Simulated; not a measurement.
# Angle-resolved view of graphene on HfS2, part 3 of 4

Wanted: the spectral function of graphene on HfS2 in each sheet's zone. Spin–orbit coupling is left out of the bands unless a step names it.

DFT, PBE, plane-wave PAW, default files, scalar-relativistic.

So far, work function, upper face (eV): step 2 (relaxing the atoms) 4.20.

## 3. Unfolding onto the small cell (continued)

Maxima picked by a test of local sharpness, so broad peaks and shoulders can be missing; peaks within 0.45 eV of a curve's cut are left out. Valence peaks, by row:

```tsv
photon energy (eV)	binding energy (eV)	height (% of the maximum within 13 eV)	main shell	its share (%)
21.2	10.1	23.59	C 2p	92.8
21.2	8.749	29.36	C 2p	94
21.2	7.949	37.6	C 2p	95.38
21.2	7.049	56.34	C 2p	96.92
21.2	6.449	69.46	C 2p	96.5
21.2	5.949	71.13	C 2p	89.44
21.2	5.199	71.96	C 2p	74.22
21.2	4.499	92.6	C 2p	56.85
21.2	3.649	100	C 2p	43.26
21.2	2.449	72.65	C 2p	56.25
21.2	1.699	49.4	C 2p	61.36
21.2	0.6986	14.82	C 2p	93.66
100	16.75	10.36	C 2s	75.49
100	15.95	10.96	C 2s	70.1
100	13.15	114	Hf 4f	87.59
100	10.15	9.024	C 2p	49.14
100	9.449	8.533	C 2p	52.84
100	8.749	9.285	C 2p	59.25
100	7.999	10.49	C 2p	67.75
100	6.499	15.61	C 2p	84.22
100	5.899	15.99	C 2p	76.76
100	5.199	17.05	C 2p	61.76
100	4.499	22.98	C 2p	45.16
100	3.599	24.24	S 3p	53.39
100	2.449	19.79	S 3p	55.04
100	1.749	13.54	S 3p	56.69
1487	13.15	116.4	Hf 4f	97.68
5415	13.15	112.9	Hf 4f	87.98
5415	4.549	6.392	Hf 5d	65.88
5415	3.649	9.331	Hf 5d	78.68
```

From the Fermi level. Table of planar mean, electrostatic potential by z:

z (Å), planar mean, electrostatic potential (eV) and a bar from the least value:
```
      0.0        4.8 ##############################
      0.5        5.0 ##############################
      1.0        5.1 ##############################
      1.5        5.1 ##############################
      2.0        5.1 ##############################
      2.5        5.1 ##############################
      3.0        5.1 ##############################
      3.5        5.1 ##############################
      4.0        5.1 ##############################
      4.5        5.1 ##############################
      5.0        5.1 ##############################
      5.5        4.8 ##############################
      6.0        3.3 ############################
      6.5       -2.3 ######################
      7.0       -6.1 ##################
      7.5       -7.1 #################
      8.0       -9.5 ###############
      8.5      -10.8 #############
      9.0       -8.2 ################
      9.5       -7.0 #################
     10.0       -5.4 ###################
     10.5       -0.2 ########################
     11.0        3.8 #############################
     11.5        4.3 #############################
     12.0        3.3 ############################
     12.5       -2.1 ######################
     13.0      -23.6 
     13.5      -20.6 ###
     14.0       -0.8 ########################
     14.5        3.5 ############################
     15.0        4.2 #############################
     15.5        4.4 #############################
     16.0        4.4 #############################
     16.5        4.4 #############################
     17.0        4.4 #############################
     17.5        4.4 #############################
     18.0        4.4 #############################
     18.5        4.4 #############################
     19.0        4.4 #############################
     19.5        4.5 #############################
     20.0        4.7 ##############################
```

The intensity has structure finer than the step of the table below, so its rows give means over 1 eV, whole bins alone (the curve runs from -21.4 to 1.38 eV). Peaks (eV: height): C K -6.4: 99.6, -4.5: 79.0, -2.4: 61.4, -1.6: 47.9; C K, E along x -8.8: 60.3, -8.0: 74.7, -6.4: 108, -4.5: 68.5; C K, E along y -8.8: 60.3, -8.0: 74.7, -6.4: 108, -4.5: 68.5; C K, E along z -4.4: 105, -2.4: 176, -1.6: 141; S K-beta -3.5: 99.9.

Shapes are the site's partial DOS without matrix elements, which overweights lines from ligand s bands. Table of intensity by emission energy less the core level's binding energy, zero at the top of the filled bands on the mesh; means over each step; 7 of 10 lines; values in % of the unpolarised maximum:

```tsv
emission energy less the core level's binding energy (eV)	C K	C K, E along x	C K, E along y	C K, E along z	S K-beta	S K-beta, E along x	S K-beta, E along y
-20	1.42	2.08	2.08	0.0986	0.162	0.161	0.161
-19	5.15	7.67	7.67	0.114	0.186	0.184	0.184
-18	9.67	14.4	14.4	0.133	0.216	0.213	0.213
-17	12.8	19.1	19.1	0.158	0.256	0.251	0.251
-16	15.0	22.5	22.5	0.192	0.315	0.305	0.305
-15	17.1	25.5	25.5	0.246	0.435	0.397	0.397
-14	16.8	24.9	24.9	0.420	0.846	0.677	0.677
-13	21.0	31.0	31.0	0.778	1.35	1.16	1.16
-12	26.6	39.5	39.5	0.705	0.980	0.906	0.906
-11	24.6	36.6	36.6	0.739	0.886	0.885	0.885
-10	30.8	45.7	45.7	1.17	1.13	1.15	1.15
-9	36.7	53.8	53.8	2.43	1.62	1.67	1.67
-8	46.5	61.0	61.0	17.6	2.68	2.76	2.76
-7	78.9	81.8	81.8	73.2	5.67	5.97	5.97
-6	90.2	94.2	94.2	82.1	20.1	22.9	22.9
-5	71.4	63.2	63.2	87.8	56.2	58.9	58.9
-4	63.2	46.4	46.4	96.8	87.1	93.0	93.0
-3	55.5	26.8	26.8	113	88.1	86.0	86.0
-2	44.5	2.42	2.42	129	69.4	60.7	60.7
-1	18.5	1.06	1.06	53.3	18.8	16.2	16.2
0	2.80	0.690	0.690	7.01	5.19	4.63	4.63
```

Sums over each group's atoms; left-over states aren't shared out by site. Site centres, by row:

```tsv
group	element	shell	occupied states	centre of occupied part (eV)	centre up to the window's top (eV)
upper	C	2s	16.16	-14.54	-14.54
upper	C	2p	55	-7.416	-6.183
lower	S	3s	13.83	-12.2	-11.83
lower	S	3p	36.41	-3.517	-2.868
lower	Hf	6s	2.365	-9.065	-6.695
lower	Hf	5d	10.63	-5.321	-0.4966
lower	Hf	4f	55.99	-13.13	-13.13
```

Shapes are the site's partial DOS without matrix elements, which overweights lines from ligand s bands. Emission peaks, by row, the first 40 of 44 rows:

```tsv
line	energy (eV)	height (%)
C K	-7.049	81.41
C K	-6.449	100
C K	-6.049	95.83
C K	-5.249	79.93
C K	-4.549	79.26
C K	-3.799	64.06
C K	-3.649	64.27
C K	-2.399	61.61
C K, E along x	-10.1	50.32
C K, E along x	-8.749	60.89
C K, E along x	-7.999	75.2
C K, E along x	-7.099	84.28
C K, E along x	-6.449	108.3
C K, E along x	-5.249	71.51
C K, E along x	-4.549	70.09
C K, E along x	-3.899	54.67
C K, E along y	-10.1	50.32
C K, E along y	-8.749	60.89
C K, E along y	-7.999	75.2
C K, E along y	-7.099	84.28
C K, E along y	-6.449	108.3
C K, E along y	-5.249	71.51
C K, E along y	-4.549	70.09
C K, E along y	-3.899	54.67
C K, E along z	-6.499	84.46
C K, E along z	-5.899	92.61
C K, E along z	-5.199	97.05
C K, E along z	-4.399	105.7
C K, E along z	-3.549	116.2
C K, E along z	-3.099	107.6
C K, E along z	-2.399	177.2
C K, E along z	-1.649	140.9
S K-beta	-3.549	100
S K-beta	-2.499	86.18
S K-beta, E along x	-3.649	101.1
S K-beta, E along x	-2.599	83.7
S K-beta, E along y	-3.649	101.1
S K-beta, E along y	-2.599	83.7
S K-beta, E along z	-4.549	66.45
S K-beta, E along z	-3.399	102.9
```

The spectra weight each projected shell by its atomic cross section (Dirac–Hartree–Slater) and angular factor, for linear light with the analyser at 0° from the polarisation. Broadening, on top of any smearing of the DOS itself: a Gaussian of 0.2 eV and a Lorentzian of 0.1 eV plus 0.03 times the binding energy (full widths), Fermi edge at 300 K. Each atom is damped by exp[−depth/(λ cos θ)], θ = 30° from the normal, λ from the universal curve. Curves are cut 10 eV under the photon energy, above any shell that the free atom's threshold puts out of reach, or at the lower edge of the window: 11.2 eV at 21.2 eV, 21.4 eV at 100 eV, 21.4 eV at 1486.7 eV and 21.4 eV at 5414.7 eV. A star in tables and legends marks shells that hold the states left over by the projection (0.5 % of the filled ones), a stand-in for orbitals that the files don't project on. Dipole terms alone, which is rough above 3 keV; no background, satellites or final-state effects.

How the area divides among the shells (%):

```tsv
shell	21.2 eV	100 eV	1486.7 eV	5414.7 eV
S 3s	0.0	4.8	4.3	18.3
S 3p	16.8	11.4	2.1	2.0
Hf 6s	0.0	0.0	0.1	1.5
Hf 5d	8.8	1.4	2.6	10.0
Hf 4f	0.0	30.5	88.7	64.0
C 2s	1.4	23.5	2.1	3.8
C 2p	72.8	28.5	0.1	0.0
```

Regions along c: top from 11.5 to 20.0 Å, bottom from 0.2 to 11.5 Å.

States with weight above 0.08 nearest the zero at K of the zone, within the window kept, -6.0 to 3.9 eV (levels that the program groups as degenerate share a row):

```tsv
E (eV)	weight, total	weight, top	weight, bottom
-2.49	0.16	0.00	0.15
-2.36	0.71	0.00	0.71
-2.36	0.36	0.00	0.36
-1.30	0.09	0.00	0.09
0.00	0.47	0.22	0.25
0.07	0.15	0.00	0.15
0.24	1.00	0.99	0.01
0.29	0.83	0.77	0.06
0.80	0.10	0.00	0.10
2.79	0.13	0.00	0.13
```

States with weight above 0.08 nearest the zero at Γ of the zone, within the window kept, -6.0 to 3.9 eV (levels that the program groups as degenerate share a row):

```tsv
E (eV)	weight, total	weight, top	weight, bottom
-5.22	0.67	0.02	0.65
-4.15	0.13	0.00	0.13
-2.81	2.00	2.00	0.00
-2.08	0.53	0.02	0.51
0.00	0.10	0.00	0.10
1.57	0.42	0.01	0.41
2.81	0.49	0.00	0.49
2.82	0.24	0.00	0.24
3.70	0.93	0.83	0.09
```

States with weight above 0.08 nearest the zero at M of the zone, within the window kept, -6.0 to 3.9 eV (levels that the program groups as degenerate share a row):

```tsv
E (eV)	weight, total	weight, top	weight, bottom
-3.60	0.44	0.00	0.44
-3.60	0.44	0.00	0.44
-2.25	0.91	0.86	0.05
-1.77	0.28	0.00	0.28
-1.70	0.35	0.11	0.24
0.44	0.24	0.00	0.24
0.44	0.24	0.00	0.24
1.92	0.97	0.95	0.02
2.75	0.28	0.00	0.28
2.76	0.27	0.00	0.27
```

The largest force component on a free atom is 0.097 eV/Å. The relaxation held a dispersion term that this run leaves out, so the two needn't agree; the term doesn't enter the levels. The work function differs by 0.18 eV from that of the relaxation's coarser mesh, a measure of the mesh error.

Wall times in the study that this comes from, which may hold more runs than are used here (Hf2C9S4, 30 atoms, cutoff 420 eV), all on 4 threads of Arm Neoverse V1, shared host:

| run | level | k-mesh | wall time |
| --- | --- | --- | --- |
| relaxation of atoms | PBE+D3(BJ) | 3×3×1 | 41 s |
| SCF, states at listed k-points and DOS | PBE | 6×6×1 | 5.5 min |
| SCF and states at listed k-points | PBE | 6×6×1 | 5.6 min |

(Part 3 of 4 ends here.)

[Logs are printed without paths, hosts, clocks, repeated set-up lines and the standing remarks that a program may print on its own settings, such as how far it seeks lower states.]

[Hosts, paths, dates, database ids (printed as entryN), source tags and the programs' standing remarks are cut or masked in the printed files.]

[Maps of the electrostatic potential energy from the program leave out the sawtooth potential of an applied field or a dipole correction, so their vacuum need not be flat; work functions include it.]
